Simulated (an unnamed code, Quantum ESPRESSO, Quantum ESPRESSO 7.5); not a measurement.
## STM maps of 1T-ZrS2, 1 layer

What would a tunnelling microscope show on 1T-ZrS2, 1 layer at either bias?

Program: Quantum ESPRESSO 7.5. Level of theory: plane-wave DFT, PBE, GBRV ultrasoft pseudopotentials (geometry and cross-check by the unnamed code with PAW datasets; geometry under PBE). Results are calculated unless marked as measured.

## 1. Set-up

The cell holds 3 atoms: 2 S and 1 Zr. Its edges and angles: a = 3.680 Å, b = 3.680 Å, c = 19.151 Å, α = 90.0°, β = 90.0°, γ = 120.0°. It derives from ZrS2. Vacuum lies along c.

Structure file:

```cif
data_structure
_symmetry_space_group_name_H-M 'P 1'
_symmetry_Int_Tables_number 1
_cell_length_a 3.6800
_cell_length_b 3.6800
_cell_length_c 19.1508
_cell_angle_alpha 90.000
_cell_angle_beta 90.000
_cell_angle_gamma 120.000
_cell_volume 224.60
loop_
_atom_site_label
_atom_site_type_symbol
_atom_site_fract_x
_atom_site_fract_y
_atom_site_fract_z
_atom_site_occupancy
S1 S 0.66667 0.33333 0.41774 1
Zr2 Zr 0.00000 0.00000 0.50000 1
S3 S 0.33333 0.66667 0.58226 1
```

## 2. Geometry from the unnamed code

A relaxation in the unnamed code fixes the structure of this slab for the runs on it.

File input.yaml:

```yaml
crystal:
  lattice:
    - [3.68, 0.0, 0.0]
    - [-1.84, 3.1869734859, 0.0]
    - [0.0, 0.0, 19.1508041302]
  atoms:
    - { symbol: S, position: [0.6666666667, 0.3333333333, 0.4177370279] }
    - { symbol: Zr, position: [0.0, 0.0, 0.5] }
    - { symbol: S, position: [0.3333333333, 0.6666666667, 0.5822629721] }
kpoints:
  mp_grid: { grid: [12, 12, 1] }
hamiltonian:
  xc: pbe
scf:
  occupations: { method: fermi_dirac, width: 0.05 }
  convergence: { dr2_threshold: 1.0e-08 }
relax:
  f_tol: 0.02
output:
  write_potential: true
  write_density: true
  volumetric_format: npy
```

Command:

```console
dft run input.yaml --threads 2 --pin off --max-ram 4096MiB --backend cpu --events-out ev --progress --plain --runs-dir out
```

Numbers of over 12 decimals in the logs are rounded to 6 here.

Log:

```text
Engine: dft, aarch64-unknown-linux-gnu
Pseudopotentials: kind: paw
Pseudopotential: S, paw, valence charge 6, recommended cutoff 420 eV (normal), S.paw
Pseudopotential: Zr, paw, valence charge 12, recommended cutoff 420 eV (normal), Zr.paw
Functional definition: PBE
  parameter kappa = 0.804
  parameter beta = 0.066725
  exchange = pbe_x(kappa = kappa, mu = beta*pi^2/3)
  correlation = pbe_c(beta = beta)
Crystal: 3 atoms, lattice volume = 224.602 Å³
Basis set: ecut = 420 eV, 4409 PW (Γ), exchange–correlation on 50×50×270 points (8 copies of the dense FFT grid, shifted against one another)
Bands: 16, of which v1, the nominal top of the filled ones, is band 12 counted from 1 (11 counted from 0)
Symmetry: 12 space group operations
Space group: P-3m1 (ITA 164), of the structure as read, at distance tolerance 6.1e-5 Å
k-points: 19 of 144
Non-local potential: S, projectors of the file, l = 0: 2, l = 1: 2, l = 2: 2
Non-local potential: Zr, projectors of the file, l = 0: 3, l = 1: 2, l = 2: 2, l = 3: 2
PAW form: soft (Blöchl's): semilocal exchange-correlation on the pseudo side does not see the compensation charge
PAW one-centre angular grid: S, 110 points (default); XC on 64 Gauss nodes
PAW one-centre angular grid: Zr, 590 points (default); XC on 64 Gauss nodes
Initial density: superposition of atomic densities (neutral atoms: chi_scale 0, normalization atom), corrected by the library's trained network
Initial wavefunctions: pseudopotential atomic-orbital guess
Functional: x = pbe(κ = 0.804, μ = 0.219515), c = pbe(β = 0.066725)
SCF iter   1: F=—  HF=-5992.478706 eV  |F-HF|=—  |Δ(HF+E_count)|=         —  Δρ=6.98e-4  dr2=3.17e-3  ethr=1.77e-3  ⟨swp⟩=7.3  Hψ=1850  notcnv=0
preconditioner: auto → none  [insulator: Δε(μ)=0.803 eV  Ē_g=7.368 eV  σ=0.050 eV  W_gap=1.00  n_scr=10 (ndim 8)  ℏωp=9.9 eV  f_vac=0.651  D(μ)=0.00/eV (n_scr^D=0)  ε∞_Penn≈2.8]
SCF iter   2: F=—  HF=-5992.481558 eV  |F-HF|=—  |Δ(HF+E_count)|=   2.85e-3  Δρ=7.53e-4  dr2=4.81e-3  ethr=1.32e-5  ⟨swp⟩=2.8  Hψ=769  notcnv=0
SCF iter   3: F=—  HF=-5992.481163 eV  |F-HF|=—  |Δ(HF+E_count)|=   3.96e-4  Δρ=3.77e-4  dr2=8.64e-4  ethr=1.32e-5  ⟨swp⟩=2.0  Hψ=418  notcnv=0
SCF iter   4: F=—  HF=-5992.481374 eV  |F-HF|=—  |Δ(HF+E_count)|=   2.12e-4  Δρ=1.25e-4  dr2=4.85e-5  ethr=3.60e-6  ⟨swp⟩=2.4  Hψ=405  notcnv=0
SCF iter   5: F=—  HF=-5992.481616 eV  |F-HF|=—  |Δ(HF+E_count)|=   2.41e-4  Δρ=3.90e-5  dr2=5.70e-6  ethr=2.02e-7  ⟨swp⟩=2.4  Hψ=448  notcnv=0
SCF iter   6: F=—  HF=-5992.481706 eV  |F-HF|=—  |Δ(HF+E_count)|=   9.08e-5  Δρ=5.40e-6  dr2=1.23e-7  ethr=2.37e-8  ⟨swp⟩=3.1  Hψ=573  notcnv=0
SCF iter   7: F=-5992.481707 eV  HF=-5992.481707 eV  |F-HF|=6.08e-9  |Δ(HF+E_count)|=   2.17e-7  Δρ=1.23e-6  dr2=4.41e-9  ethr=4.17e-11  ⟨swp⟩=7.9  Hψ=2212  notcnv=0
SCF 1 converged in 7 iterations: F = -5992.481707 eV  dr2 = 4.41e-9
  greatest PAW one-centre occupation: 0.995 electrons in one spin orbital (limit 2), on the Zr atom at site 1 (counted from 0), in its partial waves of l = 0
relax step   1: F+E_penalty+E_count = -5992.48170662 eV  Δ(F+E_penalty+E_count) = +0.000e0 eV  max|allowed force component| = 1.281e0 eV/Å  Δτ_max = 0.0000 Å  (7 SCF iters, accepted)
Initial density: handed on by an earlier stage of this run
Initial wavefunctions: those handed on with the density
iter 1 solved again at ethr=1.05e-3 eV; its pass at ethr=3.10e-3 eV (dr2=2.51e-1 eV) is discarded
SCF iter   1: F=—  HF=-5992.656074 eV  |F-HF|=—  |Δ(HF+E_count)|=         —  Δρ=5.99e-3  dr2=3.02e-1  ethr=1.05e-3  ⟨swp⟩=1.0  Hψ=1693  notcnv=0
preconditioner: auto → none  [insulator: Δε(μ)=1.289 eV  Ē_g=7.732 eV  σ=0.050 eV  W_gap=1.00  n_scr=10 (ndim 8)  ℏωp=9.9 eV  f_vac=0.671  D(μ)=0.00/eV (n_scr^D=0)  ε∞_Penn≈2.6]
SCF iter   2: F=—  HF=-5992.668837 eV  |F-HF|=—  |Δ(HF+E_count)|=   1.28e-2  Δρ=6.58e-3  dr2=3.65e-1  ethr=1.05e-3  ⟨swp⟩=3.5  Hψ=633  notcnv=0
SCF iter   3: F=—  HF=-5992.590915 eV  |F-HF|=—  |Δ(HF+E_count)|=   7.79e-2  Δρ=1.38e-3  dr2=3.46e-3  ethr=1.05e-3  ⟨swp⟩=3.0  Hψ=595  notcnv=0
SCF iter   4: F=—  HF=-5992.590180 eV  |F-HF|=—  |Δ(HF+E_count)|=   7.35e-4  Δρ=3.75e-4  dr2=2.37e-4  ethr=1.44e-5  ⟨swp⟩=2.2  Hψ=483  notcnv=0
SCF iter   5: F=—  HF=-5992.590189 eV  |F-HF|=—  |Δ(HF+E_count)|=   8.36e-6  Δρ=8.99e-5  dr2=1.06e-5  ethr=9.87e-7  ⟨swp⟩=2.3  Hψ=469  notcnv=0
SCF iter   6: F=—  HF=-5992.590205 eV  |F-HF|=—  |Δ(HF+E_count)|=   1.61e-5  Δρ=2.03e-5  dr2=1.67e-6  ethr=4.40e-8  ⟨swp⟩=2.3  Hψ=534  notcnv=0
SCF iter   7: F=—  HF=-5992.590251 eV  |F-HF|=—  |Δ(HF+E_count)|=   4.68e-5  Δρ=3.16e-6  dr2=1.59e-8  ethr=6.96e-9  ⟨swp⟩=2.8  Hψ=534  notcnv=0
SCF iter   8: F=-5992.590251 eV  HF=-5992.590251 eV  |F-HF|=4.37e-10  |Δ(HF+E_count)|=   2.54e-9  Δρ=9.03e-7  dr2=8.74e-10  ethr=4.17e-11  ⟨swp⟩=9.1  Hψ=2019  notcnv=0
SCF 2 converged in 8 iterations: F = -5992.590251 eV  dr2 = 8.74e-10
relax step   2: F+E_penalty+E_count = -5992.59025148 eV  Δ(F+E_penalty+E_count) = -1.085e-1 eV  max|allowed force component| = 7.924e-1 eV/Å  Δτ_max = 0.1950 Å  (8 SCF iters, accepted)
SCF iter   1: F=—  HF=-5992.652440 eV  |F-HF|=—  |Δ(HF+E_count)|=         —  Δρ=2.10e-3  dr2=3.83e-2  ethr=1.31e-3  ⟨swp⟩=4.0  Hψ=984  notcnv=0
preconditioner: auto → none  [insulator: Δε(μ)=1.257 eV  Ē_g=7.767 eV  σ=0.050 eV  W_gap=1.00  n_scr=10 (ndim 8)  ℏωp=9.9 eV  f_vac=0.662  D(μ)=0.00/eV (n_scr^D=0)  ε∞_Penn≈2.6]
SCF iter   2: F=—  HF=-5992.657052 eV  |F-HF|=—  |Δ(HF+E_count)|=   4.61e-3  Δρ=2.68e-3  dr2=6.38e-2  ethr=1.60e-4  ⟨swp⟩=3.0  Hψ=717  notcnv=0
SCF iter   3: F=—  HF=-5992.645122 eV  |F-HF|=—  |Δ(HF+E_count)|=   1.19e-2  Δρ=6.29e-4  dr2=2.17e-3  ethr=1.60e-4  ⟨swp⟩=2.0  Hψ=483  notcnv=0
SCF iter   4: F=—  HF=-5992.644704 eV  |F-HF|=—  |Δ(HF+E_count)|=   4.18e-4  Δρ=1.36e-4  dr2=3.18e-5  ethr=9.04e-6  ⟨swp⟩=2.0  Hψ=418  notcnv=0
SCF iter   5: F=—  HF=-5992.644677 eV  |F-HF|=—  |Δ(HF+E_count)|=   2.67e-5  Δρ=3.37e-5  dr2=1.25e-6  ethr=1.32e-7  ⟨swp⟩=2.3  Hψ=534  notcnv=0
SCF iter   6: F=—  HF=-5992.644722 eV  |F-HF|=—  |Δ(HF+E_count)|=   4.47e-5  Δρ=4.54e-6  dr2=4.96e-8  ethr=5.20e-9  ⟨swp⟩=2.7  Hψ=554  notcnv=0
SCF iter   7: F=-5992.644722 eV  HF=-5992.644722 eV  |F-HF|=4.41e-10  |Δ(HF+E_count)|=   1.27e-8  Δρ=1.08e-6  dr2=1.12e-9  ethr=4.17e-11  ⟨swp⟩=9.5  Hψ=2048  notcnv=0
SCF 3 converged in 7 iterations: F = -5992.644722 eV  dr2 = 1.12e-9
relax step   3: F+E_penalty+E_count = -5992.64472215 eV  Δ(F+E_penalty+E_count) = -5.447e-2 eV  max|allowed force component| = 7.953e-2 eV/Å  Δτ_max = 0.0629 Å  (7 SCF iters, accepted)
SCF iter   1: F=—  HF=-5992.645359 eV  |F-HF|=—  |Δ(HF+E_count)|=         —  Δρ=2.40e-4  dr2=5.03e-4  ethr=2.23e-5  ⟨swp⟩=2.2  Hψ=801  notcnv=0
preconditioner: auto → none  [insulator: Δε(μ)=1.190 eV  Ē_g=7.700 eV  σ=0.050 eV  W_gap=1.00  n_scr=10 (ndim 8)  ℏωp=9.9 eV  f_vac=0.662  D(μ)=0.00/eV (n_scr^D=0)  ε∞_Penn≈2.7]
SCF iter   2: F=—  HF=-5992.645409 eV  |F-HF|=—  |Δ(HF+E_count)|=   5.04e-5  Δρ=3.06e-4  dr2=8.27e-4  ethr=2.09e-6  ⟨swp⟩=2.0  Hψ=570  notcnv=0
SCF iter   3: F=—  HF=-5992.645252 eV  |F-HF|=—  |Δ(HF+E_count)|=   1.57e-4  Δρ=5.14e-5  dr2=7.80e-6  ethr=2.09e-6  ⟨swp⟩=2.0  Hψ=417  notcnv=0
SCF iter   4: F=—  HF=-5992.645297 eV  |F-HF|=—  |Δ(HF+E_count)|=   4.53e-5  Δρ=1.57e-5  dr2=4.69e-7  ethr=3.25e-8  ⟨swp⟩=2.3  Hψ=517  notcnv=0
SCF iter   5: F=—  HF=-5992.645297 eV  |F-HF|=—  |Δ(HF+E_count)|=   2.47e-8  Δρ=3.94e-6  dr2=2.13e-8  ethr=1.95e-9  ⟨swp⟩=2.0  Hψ=453  notcnv=0
SCF iter   6: F=-5992.645297 eV  HF=-5992.645297 eV  |F-HF|=1.26e-9  |Δ(HF+E_count)|=   2.08e-9  Δρ=6.59e-7  dr2=1.57e-9  ethr=4.17e-11  ⟨swp⟩=9.1  Hψ=2014  notcnv=0
SCF 4 converged in 6 iterations: F = -5992.645297 eV  dr2 = 1.57e-9
relax step   4: F+E_penalty+E_count = -5992.64529694 eV  Δ(F+E_penalty+E_count) = -5.748e-4 eV  max|allowed force component| = 2.197e-3 eV/Å  Δτ_max = 0.0074 Å  (6 SCF iters, accepted)
NSCF: frozen V_eff on 19 k-points
the band table was solved once a step of the walk had ended and its energy, with any forces and stress, was formed, with the checks that follow a solve (2120 applications of the Hamiltonian). They found nothing against the state; the energy, forces and stress were not computed again (output.eigenvalues in the input reference)
SCF converged after 6 iterations
Free energy (F): -5992.645297 eV
Harris-Foulkes:  -5992.645297 eV  (|F-HF|=1.26e-9)
Internal energy: -5992.645296 eV  (E = F + TS)
E sigma→0 (E₀):  -5992.645297 eV
Entropy (-TS):   -0.000000 eV (-0.000 meV/atom)
Fermi energy:    -1.832838 eV
--- Per-component energies (eV) ---
  E_band       = -388.246310
  E_kinetic    = 545.713684
  E_local      = -9812.266161  (includes V_loc(G=0)·N_el)
  E_nonlocal   = 134.502977
  E_hartree    = 4599.665256
  E_xc         = -356.461927
  E_vxc        = -366.383276  (∫ρ·V_xc dr)
  E_paw        = -4153.779927  (= ΣΔE_a)
  E_vpaw       = -89.146228  (= ΣTr[D̂ρ^β])
  E_aug_tail   = 0.000027  (compensation charges beyond the density's cutoff)
  E_ewald      = 3049.980776
  E_smearing   = -0.000000  (= −TS)
  E_closure    = 0.000000  (closes the sum)
  Σ components = -5992.645297   (vs F -5992.645297, Δ=0.00e0)
--- Forces (eV/Å), atoms counted from 1 ---
  atom   1  S     -0.00000000     0.00000000     0.00219731
  atom   2  Zr     0.00000000     0.00000000     0.00000000
  atom   3  S     -0.00000000    -0.00000000    -0.00219731
  max |Σ_I F_I| component: 3.70e-17 eV/Å
--- Band table (eV; the first three rows and the last of 19) ---
  k-point 0: bands = [... 8 lower, -4.9983, -3.2005, -2.4008, -2.4008, -0.7103, -0.7103, 0.2233, 2.8229]
  k-point 1: bands = [... 8 lower, -4.9557, -3.0411, -2.8564, -2.5991, -0.6396, -0.4676, 0.3205, 2.4640]
  k-point 2: bands = [... 8 lower, -4.8506, -3.7665, -2.9593, -2.7973, -0.6911, 0.0081, 0.5691, 2.0827]
  k-point 18: bands = [... 8 lower, -5.4474, -4.1670, -4.1670, -3.9218, -0.0053, 0.7664, 0.7664, 2.9023]
--- Relaxed structure (4 steps of the walk, 4 accepted, 0 SCFs on fresh bases) ---
  F+E_penalty+E_count = -5992.64529694 eV   max|allowed force component| = 2.197e-3 eV/Å
  atoms:
    - { symbol: S, position: [0.666667, 0.333333, 0.424245] }
    - { symbol: Zr, position: [0, 0, 0.5] }
    - { symbol: S, position: [0.333333, 0.666667, 0.575755] }
```

It took 13 s on 2 threads of Arm Neoverse N1, shared host; peak memory 0.49 GiB; 25 s of CPU time.

Relaxation path:

| step | energy less that of the first step (eV) | largest force component (eV/Å) |
| --- | --- | --- |
| 1 | 0.0000 | 1.2812 |
| 2 | -0.1085 | 0.7924 |
| 3 | -0.1630 | 0.0795 |
| 4 | -0.1636 | 0.0022 |

The atoms that moved most (Å):

| atom | dx | dy | dz | length |
| --- | --- | --- | --- | --- |
| S3 | 0.000 | 0.000 | -0.125 | 0.125 |
| S1 | 0.000 | 0.000 | 0.125 | 0.125 |

The relaxed structure:

```xyz
3
Lattice="3.6800 0.0000 0.0000 -1.8400 3.1870 0.0000 0.0000 0.0000 19.1508" Properties=species:S:1:pos:R:3
S     1.8400    1.0623    8.1246
Zr    0.0000    0.0000    9.5754
S     0.0000    2.1246   11.0262
```

The relaxation lowers the energy by 55 meV an atom.

This step gave:

```
free energy         : -5992.6453 eV
Fermi energy        : -1.833 eV
gap by band count   : 1.184 eV
symmetry operations : 12
```

(Continued in part 2 of 4.)

[Logs are printed without paths, hosts, clocks, repeated set-up lines and the standing remarks that a program may print on its own settings, such as how far it seeks lower states.]

[Hosts, paths, dates, database ids (printed as entryN), source tags and the programs' standing remarks are cut or masked in the printed files.]

[Maps of the electrostatic potential energy from the unnamed code leave out the sawtooth potential of an applied field or a dipole correction, so their vacuum need not be flat; planar profiles and work functions include it.]
